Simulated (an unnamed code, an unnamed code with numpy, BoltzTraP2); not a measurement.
**KLaSe2 (invented, started as CuAu-ordered zincblende): deformation potentials from strained cells**

Aim: how do the band edges of KLaSe2 (invented, started as CuAu-ordered zincblende) move and split under small strains? The cell was relaxed beforehand at this level; its volume lies 17.2 % under that of the starting entry.

Method: DFT PBEsol, scalar-relativistic, plane waves, PAW, in the unnamed code.

Most raw output is cut from this account.

### 1. The structure

Symmetry: P-4m2, No. 115, tetragonal system. Conventional cell: a = 4.667 Å, b = 4.667 Å, c = 7.676 Å, α = 90.00°, β = 90.00°, γ = 90.00°. Nearest to K lie 4 Se at 3.21 Å. La has 4 Se at 2.85 Å nearest. Se has 2 La at 2.85 Å and 2 K at 3.21 Å nearest. Farther neighbours and most contacts between anions are not listed.

### 2. Tighter thresholds

The runs that follow take small differences, which need a base closer to rest than an ordinary relaxation gives.

The input, input.yaml:

```yaml
crystal:
  lattice:
    - [4.6666210657, 0.0, 0.0]
    - [0.0, 4.6666210657, 0.0]
    - [0.0, 0.0, 7.6763243236]
  atoms:
    - { symbol: K, position: [0.0, 0.0, 0.0] }
    - { symbol: La, position: [0.5, 0.5, 0.5] }
    - { symbol: Se, position: [0.0, 0.5, 0.2866820931] }
    - { symbol: Se, position: [0.5, 0.0, 0.7133179069] }
kpoints:
  mp_grid: { grid: [6, 6, 4] }
hamiltonian:
  xc: pbesol
scf:
  occupations: { method: fixed }
output:
  forces: true
  stress: true
  eigenvalues: true
  write_density: true
  write_potential: true
  elf: true
  volumetric_format: npy
relax:
  adjacent_minimum: "off"
  f_tol: 0.001
  max_steps: 60
  cell: { stress_tol: 0.01 }
```

On the command line:

```sh
dft run input.yaml --threads 2 --pin off --max-ram 5120MiB --backend cpu --events-out ev --progress --plain --runs-dir out
```

Wall time 5.1 s (2 threads of AMD EPYC 9R45, shared host); peak memory 0.56 GiB.

Little changed from the start: no atom moved by 0.005 Å and no cell edge by 0.1 %.

This step gave:

* free energy: -18531.5867 eV
* pressure: -0.003469 GPa
* energy per atom: -4632.8967 eV
* volume per atom: 41.79 Å³
* VBM k: 0, 0, 0
* CBM k: 0, 0, 0
* gap on the ground-state mesh: 2.332 eV
* direct gap on the ground-state mesh: 2.332 eV

### 3. Curvature at the band edges

Central differences along 13 directions give the curvature at each extremum. Two step lengths are used, which the caption names.

input.yaml, the sections that differ from step 2:

```yaml
scf:
  occupations: { method: gaussian, width: 0.01 }
  n_extra_bands: 10
output:
  eigenvalues: true
  eigenstates:
    kpoints:
      - [0.0, 0.0, 0.0]
      - [0.005941726, 0.0, 0.0]
      - [0.0, 0.005941726, 0.0]
      - [0.0, 0.0, 0.0097738]
      - [0.004201435, 0.004201435, 0.0]
      - [0.004201435, -0.004201435, 0.0]
      - [0.004201435, 0.0, 0.00691112]
      - [0.004201435, 0.0, -0.00691112]
      [... 204 more points cut here ...]
checkpoint:
  read: start.run
  write: ck
  compress: false
  write_wavefunctions: false
  write_every: 100000
# crystal, kpoints, hamiltonian: as in step 2
# relax: removed
```

It took 12 s on 2 threads; peak memory 0.89 GiB.

Numbers from this step:

```
free energy                     : -18531.5868 eV
gap                             : 2.332 eV
least direct gap at the extrema : 2.332 eV
```

Principal masses from central differences at 0.008 and 0.03 1/Å; none where several bands meet, where no mass tensor could be fitted or where the gap at the point is too small for a parabola. Band extrema:

| band | point | k1 | k2 | k3 | valleys in the zone | degeneracy | E - E_VBM (eV) | direct gap there (eV) | m1 (m_e) | m2 (m_e) | m3 (m_e) | DOS mass of one valley (m_e) | conductivity mass (m_e) | non-parabolicity (1/eV) |
| --- | --- | --- | --- | --- | --- | --- | --- | --- | --- | --- | --- | --- | --- | --- |
| conduction | Γ | 0 | 0 | 0 | 1 | 1 | 2.332 | 2.332 | 0.496 | 0.496 | 0.684 | 0.552 | 0.546 | - |
| conduction | Γ-M 0.82 | 0.4099 | 0.4099 | 0 | 4 | 1 | 2.844 | 3.199 | 1.22 | 2.54 | 5.63 | 2.59 | 2.15 | - |
| valence | Γ | 0 | 0 | 0 | 1 | 2 | 0 | 2.332 | - | - | - | - | - | - |
| valence | A | -0.5 | -0.5 | -0.5 | 1 | 2 | -0.3794 | 3.25 | - | - | - | - | - | - |

The refined gap is 2.332 eV, within a few meV of the value on the ground-state mesh. Spin–orbit coupling is left out, and with these heavy atoms it can move the edges and change the masses.

### 4. Strained cell: uniform, +0.5 %

Uniform scaling of the cell gives the volume potentials and the stiffness against it.

The cell differs from the one that the last finished run ended in (a 4.667 → 4.690 Å, b 4.667 → 4.690 Å, c 7.676 → 7.715 Å).

The input, input.yaml:

```yaml
crystal:
  lattice:
    - [4.689954171, 0.0, 0.0]
    - [0.0, 4.689954171, 0.0]
    - [0.0, 0.0, 7.7147059452]
  atoms:
    - { symbol: K, position: [0.0, 0.0, 0.0] }
    - { symbol: La, position: [0.5, 0.5, 0.5] }
    - { symbol: Se, position: [0.0, 0.5, 0.2866820931] }
    - { symbol: Se, position: [0.5, 0.0, 0.7133179069] }
kpoints:
  mp_grid: { grid: [6, 6, 4] }
hamiltonian:
  xc: pbesol
scf:
  occupations: { method: gaussian, width: 0.01 }
  n_extra_bands: 8
output:
  forces: true
  stress: true
  eigenvalues: true
  eigenstates:
    kpoints:
      - [0.0, 0.0, 0.0]
      - [-0.409869824, -0.409869824, 0.0]
      - [-0.409869824, 0.409869824, 0.0]
      - [0.0, 0.0, 0.0]
  write_potential: true
  volumetric_format: npy
relax:
  adjacent_minimum: "off"
  f_tol: 0.002
  max_steps: 30
```

Elapsed: 8.8 s, on 2 threads; peak memory 0.57 GiB; 17 s of CPU time.

Step by step:

| step | energy less that of the first step (eV) | largest force component (eV/Å) |
| --- | --- | --- |
| 1 | 0.0000 | 0.0776 |
| 2 | -0.0007 | 0.0395 |
| 3 | -0.0010 | 0.0002 |
| 4 | -0.0010 | 0.0001 |

Forces are held to the 8 operations that the run works with; a distortion that breaks them can't arise in this run.

The atoms that moved most (Å):

| atom | dx | dy | dz | length |
| --- | --- | --- | --- | --- |
| Se4 | 0.000 | 0.000 | -0.013 | 0.013 |
| Se3 | 0.000 | 0.000 | 0.013 | 0.013 |

Final coordinates:

```xyz
4
Lattice="4.6900 0.0000 0.0000 0.0000 4.6900 0.0000 0.0000 0.0000 7.7147" Properties=species:S:1:pos:R:3 pbc="T T T"
K     0.0000    0.0000    0.0000
La    2.3450    2.3450    3.8574
Se    0.0000    2.3450    2.2244
Se    2.3450    0.0000    5.4903
```

From the run's Fermi level; bands 1 to 26 are filled. Levels at the listed points:

| k1 | k2 | k3 | band 24 (eV) | band 25 (eV) | band 26 (eV) | band 27 (eV) | band 28 (eV) | band 29 (eV) |
| --- | --- | --- | --- | --- | --- | --- | --- | --- |
| 0 | 0 | 0 | -2.278 | -1.16 | -1.16 | 1.16 | 1.873 | 2.024 |
| -0.4099 | -0.4099 | 0 | -1.648 | -1.627 | -1.51 | 1.678 | 1.731 | 1.963 |
| -0.4099 | 0.4099 | 0 | -1.648 | -1.627 | -1.51 | 1.678 | 1.731 | 1.963 |
| 0 | 0 | 0 | -2.278 | -1.16 | -1.16 | 1.16 | 1.873 | 2.024 |

The pressure is -0.31 GPa.

### 5. Strained cell: uniform, -0.5 %

The same strain reversed: the difference of the two runs gives the linear term.

The cell differs from the one that the last finished run ended in (a 4.690 → 4.643 Å, b 4.690 → 4.643 Å, c 7.715 → 7.638 Å).

Edit input.yaml of step 4 so:

```diff
@@ -2,5 +2,5 @@
   lattice:
-    - [4.689954171, 0.0, 0.0]
-    - [0.0, 4.689954171, 0.0]
-    - [0.0, 0.0, 7.7147059452]
+    - [4.6432879604, 0.0, 0.0]
+    - [0.0, 4.6432879604, 0.0]
+    - [0.0, 0.0, 7.637942702]
   atoms:
```

The job ended after 9.1 s (2 threads; peak memory 0.55 GiB).

Relaxation path:

| step | energy less that of the first step (eV) | largest force component (eV/Å) |
| --- | --- | --- |
| 1 | 0.0000 | 0.0809 |
| 2 | -0.0006 | 0.0483 |
| 3 | -0.0010 | 0.0002 |
| 4 | -0.0010 | 0.0002 |

The run keeps the 8 symmetry operations that it works with, so distortions that break them were not tested.

The atoms that moved most (Å):

| atom | dx | dy | dz | length |
| --- | --- | --- | --- | --- |
| Se3 | 0.000 | 0.000 | -0.012 | 0.012 |
| Se4 | 0.000 | 0.000 | 0.012 | 0.012 |

The relaxed structure:

```xyz
4
Lattice="4.6433 0.0000 0.0000 0.0000 4.6433 0.0000 0.0000 0.0000 7.6379" Properties=species:S:1:pos:R:3 pbc="T T T"
K     0.0000    0.0000    0.0000
La    2.3216    2.3216    3.8190
Se    0.0000    2.3216    2.1772
Se    2.3216    0.0000    5.4607
```

From the run's Fermi level; bands 1 to 26 are filled. Levels at the listed points:

| k1 | k2 | k3 | band 24 (eV) | band 25 (eV) | band 26 (eV) | band 27 (eV) | band 28 (eV) | band 29 (eV) |
| --- | --- | --- | --- | --- | --- | --- | --- | --- |
| 0 | 0 | 0 | -2.303 | -1.171 | -1.171 | 1.171 | 1.892 | 2.076 |
| -0.4099 | -0.4099 | 0 | -1.666 | -1.659 | -1.529 | 1.678 | 1.731 | 2.01 |
| -0.4099 | 0.4099 | 0 | -1.666 | -1.659 | -1.529 | 1.678 | 1.731 | 2.01 |
| 0 | 0 | 0 | -2.303 | -1.171 | -1.171 | 1.171 | 1.892 | 2.076 |

The pressure is 0.33 GPa.

First to last step the energy falls by 0.001 eV; the largest move, 0.012 Å, is that of Se3 and 1 other atom alike.

### 6. Strained cell: along x, +0.5 %

A stretch along x gives the potentials and stresses for that axis.

The cell differs from the one that the last finished run ended in (a 4.643 → 4.690 Å, b 4.643 → 4.667 Å, c 7.638 → 7.676 Å).

Edit input.yaml of step 5 so:

```diff
@@ -2,5 +2,5 @@
   lattice:
-    - [4.6432879604, 0.0, 0.0]
-    - [0.0, 4.6432879604, 0.0]
-    - [0.0, 0.0, 7.637942702]
+    - [4.689954171, 0.0, 0.0]
+    - [0.0, 4.6666210657, 0.0]
+    - [0.0, 0.0, 7.6763243236]
   atoms:
```

Run time: 14 s. Hardware: 2 threads; peak memory 0.63 GiB.

Relaxation path:

| step | energy less that of the first step (eV) | largest force component (eV/Å) |
| --- | --- | --- |
| 1 | 0.0000 | 0.0585 |
| 2 | 0.0000 | 0.0733 |
| 3 | -0.0003 | 0.0156 |
| 4 | -0.0003 | 0.0008 |

Relaxation step 2 was tried and not accepted.

The run keeps the 4 symmetry operations that it works with, so distortions that break them were not tested.

Final coordinates:

```xyz
4
Lattice="4.6900 0.0000 0.0000 0.0000 4.6666 0.0000 0.0000 0.0000 7.6763" Properties=species:S:1:pos:R:3 pbc="T T T"
K     0.0000    0.0000   -0.0031
La    2.3450    2.3333    3.8347
Se    0.0000    2.3333    2.2084
Se    2.3450    0.0000    5.4745
```

From the run's Fermi level; bands 1 to 26 are filled. Levels at the listed points:

| k1 | k2 | k3 | band 24 (eV) | band 25 (eV) | band 26 (eV) | band 27 (eV) | band 28 (eV) | band 29 (eV) |
| --- | --- | --- | --- | --- | --- | --- | --- | --- |
| 0 | 0 | 0 | -2.288 | -1.182 | -1.161 | 1.161 | 1.876 | 2.036 |
| -0.4099 | -0.4099 | 0 | -1.658 | -1.638 | -1.52 | 1.672 | 1.726 | 1.972 |
| -0.4099 | 0.4099 | 0 | -1.658 | -1.638 | -1.52 | 1.672 | 1.726 | 1.972 |
| 0 | 0 | 0 | -2.288 | -1.182 | -1.161 | 1.161 | 1.876 | 2.036 |

From the first step to the last the energy fell by 0.000 eV, and the largest move was 0.008 Å (Se3).

### 7. Strained cell: along x, -0.5 %

The opposite sign, so that central differences cancel the even orders.

The cell differs from the one that the last finished run ended in (a 4.690 → 4.643 Å).

Edit input.yaml of step 6 so:

```diff
@@ -2,3 +2,3 @@
   lattice:
-    - [4.689954171, 0.0, 0.0]
+    - [4.6432879604, 0.0, 0.0]
     - [0.0, 4.6666210657, 0.0]
```

Wall time 14 s (2 threads); peak memory 0.62 GiB.

The steps of the relaxation:

| step | energy less that of the first step (eV) | largest force component (eV/Å) |
| --- | --- | --- |
| 1 | 0.0000 | 0.0607 |
| 2 | 0.0000 | 0.0784 |
| 3 | -0.0003 | 0.0152 |
| 4 | -0.0003 | 0.0010 |

Relaxation step 2 was tried and not accepted.

Forces are held to the 4 operations that the run works with; a distortion that breaks them can't arise in this run.

Final coordinates:

```xyz
4
Lattice="4.6433 0.0000 0.0000 0.0000 4.6666 0.0000 0.0000 0.0000 7.6763" Properties=species:S:1:pos:R:3 pbc="T T T"
K     0.0000    0.0000    0.0032
La    2.3216    2.3333    3.8416
Se    0.0000    2.3333    2.1930
Se    2.3216    0.0000    5.4767
```

From the run's Fermi level; bands 1 to 26 are filled. Levels at the listed points:

| k1 | k2 | k3 | band 24 (eV) | band 25 (eV) | band 26 (eV) | band 27 (eV) | band 28 (eV) | band 29 (eV) |
| --- | --- | --- | --- | --- | --- | --- | --- | --- |
| 0 | 0 | 0 | -2.293 | -1.181 | -1.16 | 1.16 | 1.879 | 2.054 |
| -0.4099 | -0.4099 | 0 | -1.67 | -1.655 | -1.531 | 1.674 | 1.727 | 1.99 |
| -0.4099 | 0.4099 | 0 | -1.67 | -1.655 | -1.531 | 1.674 | 1.727 | 1.99 |
| 0 | 0 | 0 | -2.293 | -1.181 | -1.16 | 1.16 | 1.879 | 2.054 |

### 8. Strained cell: along z, +0.5 %

A stretch along z gives the potentials and stresses for that axis.

The cell differs from the one that the last finished run ended in (a 4.643 → 4.667 Å, c 7.676 → 7.715 Å).

Edit input.yaml of step 7 so:

```diff
@@ -2,5 +2,5 @@
   lattice:
-    - [4.6432879604, 0.0, 0.0]
+    - [4.6666210657, 0.0, 0.0]
     - [0.0, 4.6666210657, 0.0]
-    - [0.0, 0.0, 7.6763243236]
+    - [0.0, 0.0, 7.7147059452]
   atoms:
```

The job ended after 7.2 s (2 threads; peak memory 0.57 GiB).

From the run's Fermi level; bands 1 to 26 are filled. Levels at the listed points:

| k1 | k2 | k3 | band 24 (eV) | band 25 (eV) | band 26 (eV) | band 27 (eV) | band 28 (eV) | band 29 (eV) |
| --- | --- | --- | --- | --- | --- | --- | --- | --- |
| 0 | 0 | 0 | -2.284 | -1.16 | -1.16 | 1.16 | 1.878 | 2.042 |
| -0.4099 | -0.4099 | 0 | -1.659 | -1.645 | -1.523 | 1.681 | 1.732 | 1.982 |
| -0.4099 | 0.4099 | 0 | -1.659 | -1.645 | -1.523 | 1.681 | 1.732 | 1.982 |
| 0 | 0 | 0 | -2.284 | -1.16 | -1.16 | 1.16 | 1.878 | 2.042 |

### 9. Strained cell: along z, -0.5 %

The cell differs from the one that the last finished run ended in (c 7.715 → 7.638 Å).

Edit input.yaml of step 8 so:

```diff
@@ -4,3 +4,3 @@
     - [0.0, 4.6666210657, 0.0]
-    - [0.0, 0.0, 7.7147059452]
+    - [0.0, 0.0, 7.637942702]
   atoms:
```

Run time: 7.4 s. Hardware: 2 threads; peak memory 0.56 GiB; 14 s of CPU time.

From the run's Fermi level; bands 1 to 26 are filled. Levels at the listed points:

| k1 | k2 | k3 | band 24 (eV) | band 25 (eV) | band 26 (eV) | band 27 (eV) | band 28 (eV) | band 29 (eV) |
| --- | --- | --- | --- | --- | --- | --- | --- | --- |
| 0 | 0 | 0 | -2.297 | -1.172 | -1.172 | 1.172 | 1.889 | 2.058 |
| -0.4099 | -0.4099 | 0 | -1.655 | -1.641 | -1.518 | 1.675 | 1.73 | 1.991 |
| -0.4099 | 0.4099 | 0 | -1.655 | -1.641 | -1.518 | 1.675 | 1.73 | 1.991 |
| 0 | 0 | 0 | -2.297 | -1.172 | -1.172 | 1.172 | 1.889 | 2.058 |

### 10. Deformation potentials

Levels of different cells share no zero. Differences between bands need none; single edges are taken against the potential at the nuclei and a deep semicore band.

This step: DFT PBEsol, scalar-relativistic, plane waves, PAW (unnamed code with numpy post-processing).

This step gave:

```yaml
modulus_for_uniform_scaling_voigt: 21.5 GPa
conduction_volume_potential: -0.748 eV, from the deepest semicore band
valence_volume_potential: -0.025 eV, from the deepest semicore band
longitudinal_constants: 29.9, 29.9, 32.1 GPa, along x, y and z of the run's Cartesian frame, ions relaxed
effective_acoustic_potentials: 0.97, 1.71 eV, electrons and holes, as the scattering model takes them: the volume part, with a shear part where a uniaxial potential or b and d were obtained; below cubic symmetry the r.m.s. over the strain directions that were run, each counted once
bulk_modulus: 20.9 GPa
volume_deformation_potential_of_the_gap: -0.723 eV, dE_gap/dlnV
pressure_coefficient_of_the_gap: 11.4 meV/GPa
```

Central differences at +-0.005; hydro per unit volume strain; mean over a degenerate set; potential at the nuclei: smooth potential under a Gaussian of 0.2 Å, mean over atoms; neither reference gives absolute potentials. Deformation, by row:

| strain | band | point | kx (Å⁻¹) | ky (Å⁻¹) | kz (Å⁻¹) | dE/d(strain), from the electrostatic potential at the nuclei (eV) | the same from the deepest semicore band (eV) | lowest branch less the mean (eV) | highest branch less the mean (eV) |
| --- | --- | --- | --- | --- | --- | --- | --- | --- | --- |
| hydro | conduction | Γ | 0 | 0 | 0 | 0.711 | -0.748 | - | - |
| hydro | conduction | Γ-M 0.82 | -0.552 | -0.552 | 0 | 1.073 | -0.386 | - | - |
| hydro | valence | Γ | 0 | 0 | 0 | 1.435 | -0.025 | 0 | 0 |
| xx | conduction | Γ | 0 | 0 | 0 | 0.808 | -0.474 | - | - |
| xx | conduction | Γ-M 0.82 | -0.552 | -0.552 | 0 | 0.492 | -0.79 | - | - |
| xx | valence | Γ | 0 | 0 | 0 | 0.716 | -0.566 | -2.094 | 2.094 |
| zz | conduction | Γ | 0 | 0 | 0 | 0.537 | -1.282 | - | - |
| zz | conduction | Γ-M 0.82 | -0.552 | -0.552 | 0 | 2.247 | 0.428 | - | - |
| zz | valence | Γ | 0 | 0 | 0 | 2.877 | 1.059 | 0 | 0 |

One per cent more volume, by uniform scaling, moves the gap of 2.33 eV by -7 meV.

### 11. Results

```json
{
  "modulus for uniform scaling (Voigt)": "21.5 GPa",
  "conduction volume potential": "-0.748 eV, from the deepest semicore band",
  "valence volume potential": "-0.025 eV, from the deepest semicore band",
  "longitudinal constants": "29.9, 29.9, 32.1 GPa, along x, y and z of the run's Cartesian frame, ions relaxed",
  "effective acoustic potentials": "0.97, 1.71 eV, electrons and holes, as the scattering model takes them: the volume part, with a shear part where a uniaxial potential or b and d were obtained; below cubic symmetry the r.m.s. over the strain directions that were run, each counted once",
  "bulk modulus": "20.9 GPa",
  "volume deformation potential of the gap": "-0.723 eV, dE_gap/dlnV",
  "pressure coefficient of the gap": "11.4 meV/GPa"
}
```

What this shows: The gap changes by -0.72 eV per unit of uniform volume strain, and by 11 meV per GPa of hydrostatic pressure. Uniform shrinking of the cell opens the gap. Pressure strains the axes unevenly, so the pressure coefficient follows from the strain along each axis and is not the volume potential over the bulk modulus. Differences between bands need no reference. Shifts of a single edge depend on the reference, and neither one used here is absolute. Spin–orbit coupling is left out, which can shift and split bands of the heavier elements. The structure was built on a prototype and is not known to exist; its stability against other structures was not tested. Below cubic symmetry pressure strains the axes unequally, so the pressure coefficient is built from the potentials along the axes and differs from −a/B.

[Launcher and loader lines and one remark on files are left out of these logs.]

[Logs are printed without paths, hosts, clocks, repeated set-up lines and the standing remarks that a program may print on its own settings, such as how far it seeks lower states.]

[Hosts, paths, dates, database ids (printed as entryN), source tags and the programs' standing remarks are cut or masked in the printed files.]
